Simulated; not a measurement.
# Lattice dynamics of Cd2Ge (model cell, started as cuprite)

How does Cd2Ge (model cell, started as cuprite) vibrate, and is this structure a minimum?

Program: an electronic-structure code. Level of theory: DFT PBEsol, scalar-relativistic, plane waves, PAW. Results are calculated unless marked as measured.

The structure was built from a prototype and need not be the compound's stable phase.

## 1. Starting point

It takes space group Pn-3m (No. 224, cubic). The conventional cell has a = 5.995 Å, b = 5.995 Å, c = 5.995 Å, α = 90.00°, β = 90.00°, γ = 90.00°. Ge has 4 Cd at 2.60 Å nearest. Nearest to Cd lie 2 Ge at 2.60 Å. Farther neighbours are not listed.

## 2. Relaxation, k-mesh 6×6×6, smearing width 0.01 eV

Harmonic phonons are second derivatives at a point where the forces vanish, and they are wanted at zero stress, so atoms and cell are relaxed first.

The input, input.yaml:

```yaml
crystal:
  lattice:
    - [5.99521, 0.0, 0.0]
    - [0.0, 5.99521, 0.0]
    - [0.0, 0.0, 5.99521]
  atoms:
    - { symbol: Ge, position: [0.0, 0.0, 0.0] }
    - { symbol: Ge, position: [0.5, 0.5, 0.5] }
    - { symbol: Cd, position: [0.25, 0.25, 0.25] }
    - { symbol: Cd, position: [0.75, 0.75, 0.25] }
    - { symbol: Cd, position: [0.75, 0.25, 0.75] }
    - { symbol: Cd, position: [0.25, 0.75, 0.75] }
kpoints:
  mp_grid: { grid: [6, 6, 6] }
hamiltonian:
  xc: pbesol
scf:
  occupations: { method: gaussian, width: 0.01 }
output:
  forces: true
  stress: true
  eigenvalues: true
relax:
  adjacent_minimum: "off"
  f_tol: 0.005
  max_steps: 80
  cell: { stress_tol: 0.05 }
```

Run with:

```
> dft run input.yaml --threads 8 --pin off --max-ram 14336MiB --backend cpu --events-out ev --progress --plain --runs-dir out
```

Numbers of over 12 decimals in the logs are rounded to 6 here.

Output:

```text
Engine: dft, aarch64-unknown-linux-gnu
Pseudopotentials: kind: paw
Pseudopotential: Ge, paw, valence charge 14, recommended cutoff 420 eV (normal), Ge.paw
Pseudopotential: Cd, paw, valence charge 20, recommended cutoff 420 eV (normal), Cd.paw
Functional definition: PBEsol
  exchange = pbesol_x
  correlation = pbesol_c
Crystal: 6 atoms, lattice volume = 215.483 Å³
Basis set: ecut = 420 eV, 4169 PW (Γ), exchange–correlation on 90×90×90 points (8 copies of the dense FFT grid, shifted against one another)
Bands: 65, of which v1, the nominal top of the filled ones, is band 54 counted from 1 (53 counted from 0)
Symmetry: 48 space group operations
Space group: Pn-3m (ITA 224), of the structure as read, at distance tolerance 6.0e-5 Å
k-points: 20 of 216
Non-local potential: Ge, projectors of the file, l = 0: 2, l = 1: 2, l = 2: 3, l = 3: 1
Non-local potential: Cd, projectors of the file, l = 0: 3, l = 1: 2, l = 2: 2, l = 3: 1
PAW form: soft (Blöchl's): semilocal exchange-correlation on the pseudo side does not see the compensation charge
PAW frozen core: Ge, regenerated for the run's functional, and the local potential with it (the file was generated under x = pbe(κ = 0.804, μ = 0.219515), c = pbe(β = 0.066725))
PAW frozen core: Cd, regenerated for the run's functional, and the local potential with it (the file was generated under x = pbe(κ = 0.804, μ = 0.219515), c = pbe(β = 0.066725))
PAW one-centre angular grid: Ge, 590 points (default); XC on 64 Gauss nodes
PAW one-centre angular grid: Cd, 590 points (default); XC on 64 Gauss nodes
Initial density: superposition of atomic densities (neutral atoms: chi_scale 0, normalization atom), corrected by the library's trained network
Initial wavefunctions: pseudopotential atomic-orbital guess
Functional: x = pbesol(κ = 0.804, μ = 0.123457), c = pbesol(β = 0.046)
SCF iter   1: F=—  HF=-41240.935080 eV  |F-HF|=—  |Δ(HF+E_count)|=         —  Δρ=3.20e-3  dr2=3.24e-2  ethr=1.77e-3  ⟨swp⟩=6.1  Hψ=4569  notcnv=0  defer=2
preconditioner: auto → Resta (q_TF=auto, 2.432 Å⁻¹)  ε∞=3.2  [insulator: Δε(μ)=0.262 eV  Ē_g=14.903 eV  σ=0.010 eV  W_gap=1.00  n_scr=56 (ndim 8)  ℏωp=22.1 eV  f_vac=0.254  D(μ)=0.00/eV (n_scr^D=0)  ε∞_Penn≈3.2]
SCF iter   2: F=—  HF=-41240.927079 eV  |F-HF|=—  |Δ(HF+E_count)|=   8.00e-3  Δρ=8.91e-4  dr2=2.98e-3  ethr=3.00e-5  ⟨swp⟩=2.5  Hψ=2212  notcnv=0  defer=92
SCF iter   3: F=—  HF=-41240.926941 eV  |F-HF|=—  |Δ(HF+E_count)|=   1.38e-4  Δρ=4.30e-4  dr2=6.84e-4  ethr=2.76e-6  ⟨swp⟩=2.0  Hψ=1520  notcnv=0  defer=92
SCF iter   4: F=—  HF=-41240.927139 eV  |F-HF|=—  |Δ(HF+E_count)|=   1.99e-4  Δρ=1.33e-4  dr2=5.19e-5  ethr=6.33e-7  ⟨swp⟩=2.0  Hψ=1837  notcnv=0  defer=92
SCF iter   5: F=—  HF=-41240.927115 eV  |F-HF|=—  |Δ(HF+E_count)|=   2.41e-5  Δρ=2.56e-5  dr2=1.22e-6  ethr=4.81e-8  ⟨swp⟩=2.0  Hψ=1768  notcnv=0  defer=92
SCF iter   6: F=—  HF=-41240.927117 eV  |F-HF|=—  |Δ(HF+E_count)|=   1.94e-6  Δρ=6.13e-6  dr2=9.30e-8  ethr=9.26e-11  ⟨swp⟩=9.9  Hψ=5603  notcnv=0
SCF iter   7: F=-41240.927117 eV  HF=-41240.927117 eV  |F-HF|=1.08e-8  |Δ(HF+E_count)|=   1.41e-8  Δρ=3.16e-6  dr2=1.91e-8  ethr=8.61e-11  ⟨swp⟩=4.0  Hψ=3778  notcnv=0
SCF 1 converged in 7 iterations: F = -41240.927117 eV  dr2 = 1.91e-8
  greatest PAW one-centre occupation: 1.000 electrons in one spin orbital (limit 2), on the Cd atom at site 4 (counted from 0), in its partial waves of l = 0
relax step   1: F+E_penalty+E_count = -41240.92711729 eV  Δ(F+E_penalty+E_count) = +0.000e0 eV  max|allowed force component| = 4.626e-18 eV/Å  Δτ_max = 0.0000 Å  P = -2.466 GPa  Ω = 215.483 Å³  (7 SCF iters, dr2 threshold 1.00e-7 eV, accepted)
Crystal: 6 atoms, lattice volume = 195.333 Å³
Basis set: ecut = 420 eV, 3887 PW (Γ), exchange–correlation on 90×90×90 points (8 copies of the dense FFT grid, shifted against one another)
Initial density: handed on by an earlier stage of this run
Initial wavefunctions: those handed on with the density
iter 1 solved again at ethr=3.22e-5 eV; its pass at ethr=3.10e-3 eV (dr2=3.47e-2 eV) is discarded
SCF iter   1: F=—  HF=-41241.110371 eV  |F-HF|=—  |Δ(HF+E_count)|=         —  Δρ=3.39e-3  dr2=3.95e-2  ethr=3.22e-5  ⟨swp⟩=3.0  Hψ=5492  notcnv=0
preconditioner: auto → Resta (q_TF=auto, 2.472 Å⁻¹)  ε∞=3.3  [insulator: Δε(μ)=0.701 eV  Ē_g=15.238 eV  σ=0.010 eV  W_gap=1.00  n_scr=56 (ndim 8)  ℏωp=23.2 eV  f_vac=0.190  D(μ)=0.00/eV (n_scr^D=0)  ε∞_Penn≈3.3]
SCF iter   2: F=—  HF=-41241.100706 eV  |F-HF|=—  |Δ(HF+E_count)|=   9.67e-3  Δρ=1.36e-3  dr2=6.52e-3  ethr=3.22e-5  ⟨swp⟩=3.0  Hψ=2109  notcnv=0
SCF iter   3: F=—  HF=-41241.099098 eV  |F-HF|=—  |Δ(HF+E_count)|=   1.61e-3  Δρ=4.63e-4  dr2=5.23e-4  ethr=6.03e-6  ⟨swp⟩=2.2  Hψ=1640  notcnv=0
SCF iter   4: F=—  HF=-41241.098979 eV  |F-HF|=—  |Δ(HF+E_count)|=   1.19e-4  Δρ=1.44e-4  dr2=4.96e-5  ethr=4.84e-7  ⟨swp⟩=2.1  Hψ=1920  notcnv=0
SCF iter   5: F=—  HF=-41241.098992 eV  |F-HF|=—  |Δ(HF+E_count)|=   1.33e-5  Δρ=5.19e-5  dr2=5.72e-6  ethr=4.60e-8  ⟨swp⟩=2.0  Hψ=2070  notcnv=0
SCF iter   6: F=-41241.098991 eV  HF=-41241.098990 eV  |F-HF|=4.59e-7  |Δ(HF+E_count)|=   1.57e-6  Δρ=2.06e-5  dr2=5.56e-7  ethr=5.56e-10  ⟨swp⟩=4.1  Hψ=5247  notcnv=0
SCF 2 converged in 6 iterations: F = -41241.098991 eV  dr2 = 5.56e-7
  greatest PAW one-centre occupation: 1.000 electrons in one spin orbital (limit 2), on the Cd atom at site 3 (counted from 0), in its partial waves of l = 0
relax step   2: F+E_penalty+E_count = -41241.09899079 eV  Δ(F+E_penalty+E_count) = -1.719e-1 eV  max|allowed force component| = 3.855e-17 eV/Å  Δτ_max = 0.0000 Å  P = +0.038 GPa  Ω = 195.333 Å³  energy of the carried Pulay correction = +2.749e-3 eV  (6 SCF iters, dr2 threshold 6.00e-7 eV, accepted)
Basis set: ecut = 420 eV, 3887 PW (Γ), exchange–correlation on 80×80×80 points (8 copies of the dense FFT grid, shifted against one another)
Initial wavefunctions: pseudopotential atomic-orbital guess (no wavefunctions were taken with the density)
iter 1 solved again at ethr=9.26e-8 eV; its pass at ethr=3.10e-3 eV (dr2=1.00e-4 eV) is discarded
SCF iter   1: F=—  HF=-41241.095875 eV  |F-HF|=—  |Δ(HF+E_count)|=         —  Δρ=1.48e-4  dr2=7.04e-6  ethr=9.26e-8  ⟨swp⟩=3.0  Hψ=8056  notcnv=0
preconditioner: auto → Resta (q_TF=auto, 2.472 Å⁻¹)  ε∞=3.3  [insulator: Δε(μ)=0.673 eV  Ē_g=15.262 eV  σ=0.010 eV  W_gap=1.00  n_scr=56 (ndim 8)  ℏωp=23.2 eV  f_vac=0.200  D(μ)=0.00/eV (n_scr^D=0)  ε∞_Penn≈3.3]
SCF iter   2: F=—  HF=-41241.095970 eV  |F-HF|=—  |Δ(HF+E_count)|=   9.55e-5  Δρ=7.57e-5  dr2=2.49e-6  ethr=6.52e-9  ⟨swp⟩=2.0  Hψ=2191  notcnv=0
SCF iter   3: F=—  HF=-41241.095972 eV  |F-HF|=—  |Δ(HF+E_count)|=   1.72e-6  Δρ=2.02e-5  dr2=1.69e-7  ethr=2.30e-9  ⟨swp⟩=3.0  Hψ=2110  notcnv=0
SCF iter   4: F=—  HF=-41241.095972 eV  |F-HF|=—  |Δ(HF+E_count)|=   1.23e-7  Δρ=2.90e-6  dr2=1.80e-8  ethr=1.56e-10  ⟨swp⟩=2.0  Hψ=2060  notcnv=0
SCF iter   5: F=—  HF=-41241.095972 eV  |F-HF|=—  |Δ(HF+E_count)|=   4.34e-9  Δρ=1.25e-6  dr2=4.99e-9  ethr=1.67e-11  ⟨swp⟩=2.0  Hψ=2060  notcnv=0
SCF iter   6: F=—  HF=-41241.095972 eV  |F-HF|=—  |Δ(HF+E_count)|=   3.98e-9  Δρ=5.56e-7  dr2=8.32e-10  ethr=4.62e-12  ⟨swp⟩=2.0  Hψ=1442  notcnv=0
SCF iter   7: F=-41241.095972 eV  HF=-41241.095972 eV  |F-HF|=3.64e-11  |Δ(HF+E_count)|=  8.08e-10  Δρ=1.08e-7  dr2=3.32e-11  ethr=1.00e-12  ⟨swp⟩=3.0  Hψ=4579  notcnv=0
SCF 3 converged in 7 iterations: F = -41241.095972 eV  dr2 = 3.32e-11
  greatest PAW one-centre occupation: 1.000 electrons in one spin orbital (limit 2), on the Cd atom at site 5 (counted from 0), in its partial waves of l = 0
relax step   3: F+E_penalty+E_count = -41241.09597205 eV  Δ(F+E_penalty+E_count) = +3.019e-3 eV  max|allowed force component| = 3.007e-17 eV/Å  Δτ_max = 0.0000 Å  P = +0.040 GPa  Ω = 195.333 Å³  stress off target by 4.01e-2 GPa  SCF on the basis re-selected at this cell (its energy is not comparable with the rows above)  (7 SCF iters)
basis re-selected at this cell: Δ(F+E_penalty+E_count) = +3.019e-3 eV, ΔP = +0.002 GPa vs the last step (what re-selecting the basis moved, of the pressure what is left beyond the Pulay correction that the steps carried, after the strain that the cell walked since its last selection, with what the two solves' SCF thresholds leave and, on support functions, any second-order correction that the steps lacked; it is no measure of the basis error at this ecutwfc). The dense FFT grid was sized anew with the basis: this SCF ran on 40×40×40 points, the steps before it on 45×45×45, so part of this shift can come from that change (see relax.cell in the input reference). [rest of the remark cut]
SCF converged after 7 iterations
Free energy (F): -41241.095972 eV
Harris-Foulkes:  -41241.095972 eV  (|F-HF|=3.64e-11)
Internal energy: -41241.095972 eV  (E = F + TS)
E sigma→0 (E₀):  -41241.095972 eV
Fermi energy:    6.584156 eV
--- Per-component energies (eV) ---
  E_band       = -2489.825081
  E_kinetic    = 2241.640927
  E_local      = -21317.568181  (includes V_loc(G=0)·N_el)
  E_nonlocal   = 979.811847
  E_hartree    = 9697.807323
  E_xc         = -849.241725
  E_vxc        = -1010.052836  (∫ρ·V_xc dr)
  E_paw        = -20009.195613  (= ΣΔE_a)
  E_vpaw       = -2779.272076  (= ΣTr[D̂ρ^β])
  E_aug_tail   = 0.000586  (compensation charges beyond the density's cutoff)
  E_ewald      = -11987.554847
  E_core_change = 3.203711  (= ΣΔE_core)
  E_smearing   = -0.000000  (= −TS)
  E_closure    = -0.000000  (closes the sum)
  Σ components = -41241.095972   (vs F -41241.095972, Δ=0.00e0)
--- Forces (eV/Å), atoms counted from 1 ---
  atom   1  Ge    -0.00000000    -0.00000000    -0.00000000
  atom   2  Ge     0.00000000     0.00000000     0.00000000
  atom   3  Cd    -0.00000000    -0.00000000    -0.00000000
  atom   4  Cd     0.00000000     0.00000000     0.00000000
  atom   5  Cd     0.00000000     0.00000000     0.00000000
  atom   6  Cd     0.00000000     0.00000000     0.00000000
  max |Σ_I F_I| component: 6.94e-18 eV/Å
--- Stress (GPa, compression-positive) ---
        0.040108       0.000000      -0.000000
        0.000000       0.040108       0.000000
       -0.000000       0.000000       0.040108
  P = ⅓ Tr σ = 0.0401 GPa (0.401 kbar)
--- Band table (eV; the first three rows and the last of 20) ---
  k-point 0: bands = [... 50 lower, 4.0777, 6.0890, 6.0890, 6.0890, 6.9203, 6.9515, 6.9515, 10.8981, ... 7 higher]
  k-point 1: bands = [... 50 lower, 4.1083, 5.2828, 6.0665, 6.0665, 7.1011, 7.5209, 7.8264, 10.2292, ... 7 higher]
  k-point 2: bands = [... 50 lower, 4.1756, 4.3683, 6.0028, 6.0028, 7.5408, 8.8003, 9.0385, 9.1753, ... 7 higher]
  k-point 19: bands = [... 50 lower, 3.3800, 4.6390, 4.6390, 4.6390, 9.5381, 9.5381, 9.5381, 10.2203, ... 7 higher]
--- Relaxed structure (2 steps of the walk, 2 accepted, 1 SCFs on fresh bases) ---
  F+E_penalty+E_count = -41241.09597205 eV   max|allowed force component| = 3.007e-17 eV/Å   (the final SCF, on the basis selected at the relaxed cell)
  cell:  # Å, volume = 195.3332 Å³
    - [5.802191, 0, 0]
    - [0, 5.802191, 0]
    - [0, 0, 5.802191]
  atoms:
    - { symbol: Ge, position: [0, 0, 0] }
    - { symbol: Ge, position: [0.500000, 0.500000, 0.500000] }
    - { symbol: Cd, position: [0.250000, 0.250000, 0.250000] }
    - { symbol: Cd, position: [0.750000, 0.75, 0.250000] }
    - { symbol: Cd, position: [0.750000, 0.250000, 0.75] }
    - { symbol: Cd, position: [0.250000, 0.75, 0.75] }
```

Wall time 7.3 s (8 threads of Arm Neoverse V2, shared host); peak memory 0.95 GiB; 51 s of CPU time.

Relaxation path:

| step | energy less that of the first step (eV) | largest force component (eV/Å) | pressure (GPa) | volume (Å³) |
| --- | --- | --- | --- | --- |
| 1 | 0.0000 | 0.0000 | -2.47 | 215.48 |
| 2 | -0.1719 | 0.0000 | 0.04 | 195.33 |
| 3* | -0.1689 | 0.0000 | 0.04 | 195.33 |

Relaxation steps marked * repeat the geometry before them on a plane-wave basis chosen anew for their cell, so energy and pressure can jump there.

The run keeps the 48 symmetry operations that it works with, so distortions that break them were not tested.

```csv
"conventional cell, symmetrised",before,after,change
a (Å),5.995,5.802,-3.2 %
b (Å),5.995,5.802,-3.2 %
c (Å),5.995,5.802,-3.2 %
volume (Å³/atom),35.91,32.56,-9.4 %
```

Final coordinates:

```xyz
6
Lattice="5.8022 0.0000 0.0000 0.0000 5.8022 0.0000 0.0000 0.0000 5.8022" Properties=species:S:1:pos:R:3 pbc="T T T"
Ge    0.0000    0.0000    0.0000
Ge    2.9011    2.9011    2.9011
Cd    1.4505    1.4505    1.4505
Cd    4.3516    4.3516    1.4505
Cd    4.3516    1.4505    4.3516
Cd    1.4505    4.3516    4.3516
```

Numbers from this step:

```
pressure           : 0.04011 GPa
gap on the k-mesh  : 0.6726 eV
volume per atom    : 32.56 Å³
direct gap on mesh : 0.8313 eV
```

In this step the volume went from 35.91 to 32.56 Å³/atom.

## 3. Bringing the structure to rest, k-mesh 4×4×4, smearing width 0.02 eV

The relaxation is repeated from its end, on the mesh and smearing that suit the cell and gap now reached.

Changes to input.yaml since step 2:

```diff
@@ -2,5 +2,5 @@
   lattice:
-    - [5.99521, 0.0, 0.0]
-    - [0.0, 5.99521, 0.0]
-    - [0.0, 0.0, 5.99521]
+    - [5.8021909973, 0.0, 0.0]
+    - [0.0, 5.8021909973, 0.0]
+    - [0.0, 0.0, 5.8021909973]
   atoms:
@@ -13,3 +13,3 @@
 kpoints:
-  mp_grid: { grid: [6, 6, 6] }
+  mp_grid: { grid: [4, 4, 4] }
 hamiltonian:
@@ -17,3 +17,3 @@
 scf:
-  occupations: { method: gaussian, width: 0.01 }
+  occupations: { method: gaussian, width: 0.02 }
 output:
@@ -22,2 +22,6 @@
   eigenvalues: true
+  write_density: true
+  write_potential: true
+  elf: true
+  volumetric_format: npy
 relax:
```

Output:

```text
[...]
Crystal: 6 atoms, lattice volume = 195.333 Å³
Basis set: ecut = 420 eV, 3887 PW (Γ), exchange–correlation on 80×80×80 points (8 copies of the dense FFT grid, shifted against one another)
Bands: 65, of which v1, the nominal top of the filled ones, is band 54 counted from 1 (53 counted from 0)
Symmetry: 48 space group operations
[...]
k-points: 10 of 64
[...]
cell:  # Å, volume = 195.3332 Å³
    - [5.8021909973, 0.0, 0.0]
    - [0.0, 5.8021909973, 0.0]
    - [0.0, 0.0, 5.8021909973]
  atoms:
    - { symbol: Ge, position: [0.0, 0.0, 0.0] }
    - { symbol: Ge, position: [0.500000, 0.500000, 0.500000] }
    - { symbol: Cd, position: [0.250000, 0.250000, 0.250000] }
    - { symbol: Cd, position: [0.750000, 0.750000, 0.250000] }
    - { symbol: Cd, position: [0.750000, 0.250000, 0.750000] }
    - { symbol: Cd, position: [0.250000, 0.750000, 0.750000] }
[key lines of the parts left out:]
SCF converged after 5 iterations
Free energy (F): -41241.085699 eV
Fermi energy:    6.587190 eV
P = ⅓ Tr σ = 0.0336 GPa (0.336 kbar)
```

Run time: 2.5 s. Hardware: 8 threads; peak memory 0.8 GiB; 17 s of CPU time.

Little changed from the start: no atom moved by 0.005 Å and no cell edge by 0.1 %.

This step gave:

- pressure: 0.03361 GPa
- gap on the k-mesh: 0.6716 eV
- direct gap on mesh: 0.8301 eV

In this step the volume went from 32.56 to 32.56 Å³/atom.

## 4. Relaxing to small forces for the phonons

Phonons need a cell at rest on their own settings, so the relaxation is repeated with tight tolerances on forces and stress on the k mesh and occupations of the first response run.

input.yaml, the sections that differ from step 3:

```yaml
scf:
  occupations: { method: fixed }
output:
  forces: true
  stress: true
  eigenvalues: true
relax:
  adjacent_minimum: "off"
  f_tol: 0.001
  max_steps: 60
  cell: { stress_tol: 0.01 }
# crystal, kpoints, hamiltonian: as in step 3
```

Output:

```text
[...]
Crystal: 6 atoms, lattice volume = 195.333 Å³
Basis set: ecut = 420 eV, 3887 PW (Γ), exchange–correlation on 80×80×80 points (8 copies of the dense FFT grid, shifted against one another)
Bands: 65, of which v1, the nominal top of the filled ones, is band 54 counted from 1 (53 counted from 0)
Symmetry: 48 space group operations
[...]
k-points: 10 of 64
[...]
cell:  # Å, volume = 195.5217 Å³
    - [5.804057, 0.0, 0]
    - [0, 5.804057, 0.0]
    - [0, 0.0, 5.804057]
  atoms:
    - { symbol: Ge, position: [0, 0, 0] }
    - { symbol: Ge, position: [0.5, 0.5, 0.5] }
    - { symbol: Cd, position: [0.25, 0.25, 0.25] }
    - { symbol: Cd, position: [0.75, 0.75, 0.25] }
    - { symbol: Cd, position: [0.75, 0.25, 0.75] }
    - { symbol: Cd, position: [0.25, 0.75, 0.75] }
[key lines of the parts left out:]
SCF converged after 6 iterations
Free energy (F): -41241.085751 eV
Fermi energy:    6.240814 eV
P = ⅓ Tr σ = 0.0018 GPa (0.018 kbar)
```

Wall time 3.8 s (8 threads); peak memory 0.79 GiB.

Little changed from the start: no atom moved by 0.005 Å and no cell edge by 0.1 %.

Numbers from this step:

- pressure: 0.001824 GPa
- gap on the k-mesh: 0.6670 eV
- volume per atom: 32.59 Å³
- direct gap on mesh: 0.8251 eV

The forces vanish by symmetry and the pressure is 0.002 GPa, within the tolerances set. The cell now holds 32.59 Å³/atom.

[end of part 1 of 2]

[Logs are printed without paths, hosts, clocks, repeated set-up lines and the standing remarks that a program may print on its own settings, such as how far it seeks lower states.]

[Hosts, paths, dates, database ids (printed as entryN), source tags and the programs' standing remarks are cut or masked in the printed files.]
